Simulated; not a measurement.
## One crystal, many levels of theory: PtSe2/PtSe2 (1T bilayer)

Aim: the gap of PtSe2/PtSe2 (1T bilayer) at several levels of theory on one structure, with the time that each takes.

Method: density functionals, hybrids and G0W0, plane waves, PAW.

This is a report of a sequence of runs, with most program output left out.

### Step 1. Starting point

The cell holds 6 atoms: 2 Pt and 4 Se. Its edges and angles: a = 3.710 Å, b = 3.710 Å, c = 40.900 Å, α = 90.0°, β = 90.0°, γ = 120.0°. It derives from Pt1Se2. Regions: layer 1 (PtSe2), 3 atoms (1 Pt and 2 Se); layer 2 (PtSe2), 3 atoms (1 Pt and 2 Se). Vacuum lies along c.

The structure was relaxed with PBE-D3(BJ). At the settings of the band run the largest force is still 0.09 eV/Å. The runs that relaxed it are not among those shown. Spin-orbit coupling is left out unless a step names it. The Coulomb interaction is cut off across the vacuum.

The logs state that the PAW files were generated under PBE.

### Step 2. PBE on the 6×6×1 mesh

Levels along a band path and on the mesh show where this functional puts the band edges.

This step: DFT, PBE, plane waves, PAW; PAW set soft_1.

input.yaml

```yaml
crystal:
  lattice:
    - [3.7100968626, 0.0, 0.0]
    - [-1.8550484313, 3.2130381335, 0.0]
    - [0.0, 0.0, 40.9]
  atoms:
    - { symbol: Pt, position: [0.0, 0.0, 0.4244018196] }
    - { symbol: Se, position: [0.3333333333, 0.6666666667, 0.4566401217] }
    - { symbol: Se, position: [0.6666666667, 0.3333333333, 0.3920649557] }
    - { symbol: Pt, position: [0.6666666667, 0.3333333333, 0.5755981804] }
    - { symbol: Se, position: [0.0, 0.0, 0.6079350443] }
    - { symbol: Se, position: [0.3333333333, 0.6666666667, 0.5433598783] }
  periodic: [true, true, false]
kpoints:
  mp_grid: { grid: [6, 6, 1] }
  band_path:
    path:
      - [0, 0, 0]
      - [0.5, 0, 0]
      - [0.3333333333333, 0.3333333333333, 0]
      - [0, 0, 0]
    npoints: 10
hamiltonian:
  xc: pbe
  pseudopotentials: { kind: paw, paw: { folder: soft_1 } }
scf:
  occupations: { method: fermi_dirac, width: 0.02 }
  n_extra_bands: 6
output:
  eigenvalues: true
  forces: true
  stress: true
  write_density: true
  write_potential: true
  elf: true
  volumetric_format: npy
```

The run is started by

```
$ dft run input.yaml --threads 3 --pin off --max-ram 92160MiB --backend cuda --events-out ev --progress --plain --runs-dir out --devices 1 --max-vram 13GiB
```

Wall time 15 s (1 × NVIDIA H100 80GB HBM3 (shared by 6 runs) with 3 threads of AMD EPYC 7R13 (Zen 3), shared host); peak memory 1.1 GiB; 11 s of CPU time.

This step gave:

```yaml
filled_bands: 50
gap: 0.8369 eV
valence_top_at: k = (0.100, 0.100, 0.000)
conduction_bottom_at: k = (0.250, 0.000, 0.000)
least_direct_gap: 1.022 eV
cell_height: 40.9 Å
thickness_between_outer_atoms: 8.829 Å
ionisation_potential_top_face: 5.304 eV
electron_affinity_top_face: 4.467 eV
```

Over mesh and path the gap is 0.837 eV, from k = (0.100, 0.100, 0.000) to k = (0.250, 0.000, 0.000). The least direct gap found is 1.022 eV, at k = (0.200, 0.000, 0.000). On the 6×6×1 mesh alone the same run gives 1.198 eV, so that mesh misses an edge of PBE: 1.198 − 0.837 = +0.361 eV.

### Step 3. PBE+SOC on the 6×6×1 mesh

This run has two-component orbitals with spin-orbit coupling.

This step: DFT, PBE with spin-orbit coupling, plane waves, PAW; PAW set soft_1.

Changes to input.yaml since step 2:

```diff
@@ -17,13 +17,18 @@
     path:
-      - [0, 0, 0]
-      - [0.5, 0, 0]
-      - [0.3333333333333, 0.3333333333333, 0]
-      - [0, 0, 0]
-    npoints: 10
+      - [0.0, 0.0, 0.0]
+      - [0.5, 0.0, 0.0]
+      - [0.3333333333, 0.3333333333, 0.0]
+      - [0.1, 0.1, 0.0]
+      - [0.25, 0.0, 0.0]
+      - [0.2, 0.0, 0.0]
+    npoints: 1
 hamiltonian:
   xc: pbe
-  pseudopotentials: { kind: paw, paw: { folder: soft_1 } }
+  pseudopotentials: { kind: paw_fr, paw: { folder: soft_1 } }
 scf:
   occupations: { method: fermi_dirac, width: 0.02 }
-  n_extra_bands: 6
+  n_extra_bands: 12
+magnetization:
+  noncollinear: true
+  spin_orbit: true
 output:
@@ -32,5 +37 @@
   stress: true
-  write_density: true
-  write_potential: true
-  elf: true
-  volumetric_format: npy
```

Elapsed: 12 s, on 1 × NVIDIA H100 80GB HBM3 (shared by 6 runs) with 3 threads; peak memory 1.3 GiB.

This step gave:

- gap: 0.8199 eV
- valence top at: k = (0.100, 0.100, 0.000)
- conduction bottom at: k = (0.250, 0.000, 0.000)
- least direct gap: 0.9814 eV
- cell height: 40.9 Å
- thickness between outer atoms: 8.829 Å
- ionisation potential (top face): 5.260 eV
- electron affinity (top face): 4.440 eV

Over mesh and listed points the gap is 0.820 eV, from k = (0.100, 0.100, 0.000) to k = (0.250, 0.000, 0.000). The least direct gap found is 0.981 eV, at k = (0.200, 0.000, 0.000). On the 6×6×1 mesh alone the same run gives 1.155 eV, so that mesh misses an edge of PBE+SOC: 1.155 − 0.820 = +0.335 eV. PBE+SOC against PBE: 0.820 − 0.837 = −0.017 eV, with the same mesh, set of files (read in its fully relativistic form for the spin-orbit run) and cutoff, and both edges at the same k points. The spin-orbit run sees mesh and listed points alone, so its gap is an upper bound: the coupling can move an edge off these points, and the change over the zone, its sign included where it is small, is not known.

### Step 4. HSE06 on the 6×6×1 mesh

HSE06 mixes in a quarter of exact exchange at short range.

This step: DFT, HSE06, plane waves, PAW; PAW set soft_1.

Changes to input.yaml since step 3:

```diff
@@ -25,13 +25,8 @@
 hamiltonian:
-  xc: pbe
-  pseudopotentials: { kind: paw_fr, paw: { folder: soft_1 } }
+  xc: hse06
+  pseudopotentials: { kind: paw, paw: { folder: soft_1 } }
 scf:
-  occupations: { method: fermi_dirac, width: 0.02 }
-  n_extra_bands: 12
-magnetization:
-  noncollinear: true
-  spin_orbit: true
+  occupations: { method: fixed }
+  n_extra_bands: 6
 output:
   eigenvalues: true
-  forces: true
-  stress: true
```

Wall time 57 s (1 × NVIDIA H100 80GB HBM3 (shared by 6 runs) with 3 threads); peak memory 2.1 GiB.

This step gave:

```
gap                             : 1.402 eV
valence top at                  : k = (0.100, 0.100, 0.000)
conduction bottom at            : k = (0.250, 0.000, 0.000)
least direct gap                : 1.579 eV
ionisation potential (top face) : 5.783 eV
electron affinity (top face)    : 4.380 eV
exact-exchange fraction         : 0.25
```

Over mesh and listed points the gap is 1.402 eV, from k = (0.100, 0.100, 0.000) to k = (0.250, 0.000, 0.000). The least direct gap found is 1.579 eV, at k = (0.200, 0.000, 0.000). On the 6×6×1 mesh alone the same run gives 1.756 eV, so that mesh misses an edge of HSE06: 1.756 − 1.402 = +0.354 eV. HSE06 against PBE: 1.402 − 0.837 = +0.565 eV, with the same mesh, files and cutoff, and both edges at the same k points.

### Step 5. G0W0@PBE, 6×6×1 mesh, 792 empty bands, screening to 80 eV, PAW set soft_1 files

G0W0 replaces the xc potential by a self-energy built once from the orbitals of the start. Levels are corrected in the window of bands that the input names, at points of the mesh.

This step: G0W0 on PBE, plane waves, PAW; PAW set soft_1.

Changes to input.yaml since step 4:

```diff
@@ -15,13 +15,4 @@
   mp_grid: { grid: [6, 6, 1] }
-  band_path:
-    path:
-      - [0.0, 0.0, 0.0]
-      - [0.5, 0.0, 0.0]
-      - [0.3333333333, 0.3333333333, 0.0]
-      - [0.1, 0.1, 0.0]
-      - [0.25, 0.0, 0.0]
-      - [0.2, 0.0, 0.0]
-    npoints: 1
 hamiltonian:
-  xc: hse06
+  xc: pbe
   pseudopotentials: { kind: paw, paw: { folder: soft_1 } }
@@ -29,4 +20,8 @@
   occupations: { method: fixed }
-  n_extra_bands: 6
-output:
-  eigenvalues: true
+  convergence: { dr2_threshold: 1.0e-10 }
+gw:
+  n_empty_bands: 792
+  ecut_chi: 80.0
+  qp_bands: [v2, c2]
+  qp_kpoints: band_edges
+  screening: { model: contour_deformation }
```

It took 94 s on 1 × NVIDIA H100 80GB HBM3 (shared by 6 runs) with 3 threads; peak memory 3.1 GiB; 2.6 min of CPU time.

Numbers from this step:

| Property | Result |
| --- | --- |
| bands summed | 842 |
| plane waves in the screening matrix | 809 |
| G0W0 gap over the corrected points | 1.836 eV |
| k of the valence top | 0, 0.1667, 0 |
| k of the conduction bottom | 0, 0.1667, 0 |
| starting gap on the mesh | 1.198 eV |
| Z at the valence top | 0.7141 |
| Z at the conduction bottom | 0.7238 |
| least direct G0W0 gap over the corrected points | 1.836 eV |

Over 6 of 7 irreducible mesh points the G0W0 gap is 1.836 eV, direct, at k = (0.000, 0.167, 0.000). The PBE gap of this run on the mesh is 1.198 eV. The two states that bound the G0W0 gap lie that far apart at the start, so the correction of the gap is 1.836 − 1.198 = +0.638 eV.

### Step 6. Gap and time by level

Each gap is the least one over the points named; times are wall times on shared hosts, not benchmarks. A G0W0 time includes the run's own self-consistent start. Runs with listed points see these and the mesh alone, so an edge that moves elsewhere is missed. Rows marked * are further runs, not shown as steps, whose inputs differ from the G0W0 step on the same start in the columns given; solver thresholds can differ too.

```
    level   mesh       files, cutoff  bands summed, screening                          points  gap (eV)            valence top      conduction bottom  least direct gap (eV)  time
      PBE  6×6×1  soft_1 PAW, 420 eV                        -                   mesh and path     0.837  (0.100, 0.100, 0.000)  (0.250, 0.000, 0.000)                  1.022  15 s
  PBE+SOC  6×6×1  soft_1 PAW, 420 eV                        -          mesh and listed points     0.820  (0.100, 0.100, 0.000)  (0.250, 0.000, 0.000)                  0.981  12 s
    HSE06  6×6×1  soft_1 PAW, 420 eV                        -          mesh and listed points     1.402  (0.100, 0.100, 0.000)  (0.250, 0.000, 0.000)                  1.579  57 s
G0W0@PBE*  6×6×1  soft_1 PAW, 420 eV               373, 44 eV  6 of 7 irreducible mesh points     1.772  (0.000, 0.167, 0.000)  (0.000, 0.167, 0.000)                  1.772  38 s
 G0W0@PBE  6×6×1  soft_1 PAW, 420 eV               842, 80 eV  6 of 7 irreducible mesh points     1.836  (0.000, 0.167, 0.000)  (0.000, 0.167, 0.000)                  1.836  94 s
```

### Step 7. What came out

```
PBE, over mesh and path                                          : 0.837 eV
PBE+SOC, over mesh and listed points                             : 0.820 eV
HSE06, over mesh and listed points                               : 1.402 eV
G0W0@PBE (842 bands, 6×6×1), over 6 of 7 irreducible mesh points : 1.836 eV
known limits                                                     : finite bands, screening cutoff and k mesh; no spin-orbit coupling in G0W0; no spin polarisation
```

**Reading.** The rows run from 0.820 eV (PBE+SOC) to 1.836 eV (G0W0@PBE (842 bands, 6×6×1)). They differ in bands and screening cutoff of G0W0 and the points over which the gap was sought as well as in level, so only pairs that share these are like for like. PBE+SOC against PBE: 0.820 − 0.837 = −0.017 eV, with the same mesh, set of files (read in its fully relativistic form for the spin-orbit run) and cutoff, and both edges at the same k points. The spin-orbit run sees mesh and listed points alone, so its gap is an upper bound: the coupling can move an edge off these points, and the change over the zone, its sign included where it is small, is not known. HSE06 against PBE: 1.402 − 0.837 = +0.565 eV, with the same mesh, files and cutoff, and both edges at the same k points. G0W0@PBE (842 bands, 6×6×1) moves the gap of its own start on the mesh by 1.836 − 1.198 = +0.638 eV, between the same two levels. Over mesh and path, PBE puts the valence top at k = (0.100, 0.100, 0.000) and conduction bottom at k = (0.250, 0.000, 0.000), where no G0W0 correction was computed. The G0W0 gap over the whole zone is therefore not known from this run; at its settings it can only be equal to or under the 1.836 eV found, and no correction is carried over from another point. For the start itself the gap is 0.837 eV over mesh and path and 1.198 eV on the mesh of the G0W0 run. What spin-orbit coupling does to the G0W0 levels was not computed, so no sum with the G0W0 gap is formed. For G0W0@PBE: from 373 bands and 44 eV to 842 bands and 80 eV the gap moves by 1.836 − 1.772 = +0.064 eV; bands and screening cutoff rise together, so their parts are not told apart. Two runs can't test a law of convergence, so the limit is not known. The G0W0 runs are scalar-relativistic. The runs have no spin polarisation, and the cell holds Pt; whether a magnetic state lies lower is not shown here. Where d states form a band edge, one-shot GW is known to depend on its start; the orbital character of the edges was not analysed here. No pair of G0W0 runs that differ in the mesh alone is shown (6×6×1 is a supercell whose nearest images lie 22 Å apart), so the error from the mesh is not known here. G0W0 is shown with one set of atomic data (soft_1 PAW), so the error from the files is not known here.

[Paths, hosts, dates, memory and timing lines, banners, echoed tables and standing remarks are left out of the program output.]

[Logs are printed without paths, hosts, clocks, repeated set-up lines and the standing remarks that a program may print on its own settings, such as how far it seeks lower states.]

[Runs of the session that timed out or met a known fault of the program may be left out.]

[Cells called generated may have been cut or substituted from an entry of the Crystallography Open Database or the Materials Project.]

[Hosts, paths, dates, database ids (printed as entryN), source tags and the programs' standing remarks are cut or masked in the printed files.]
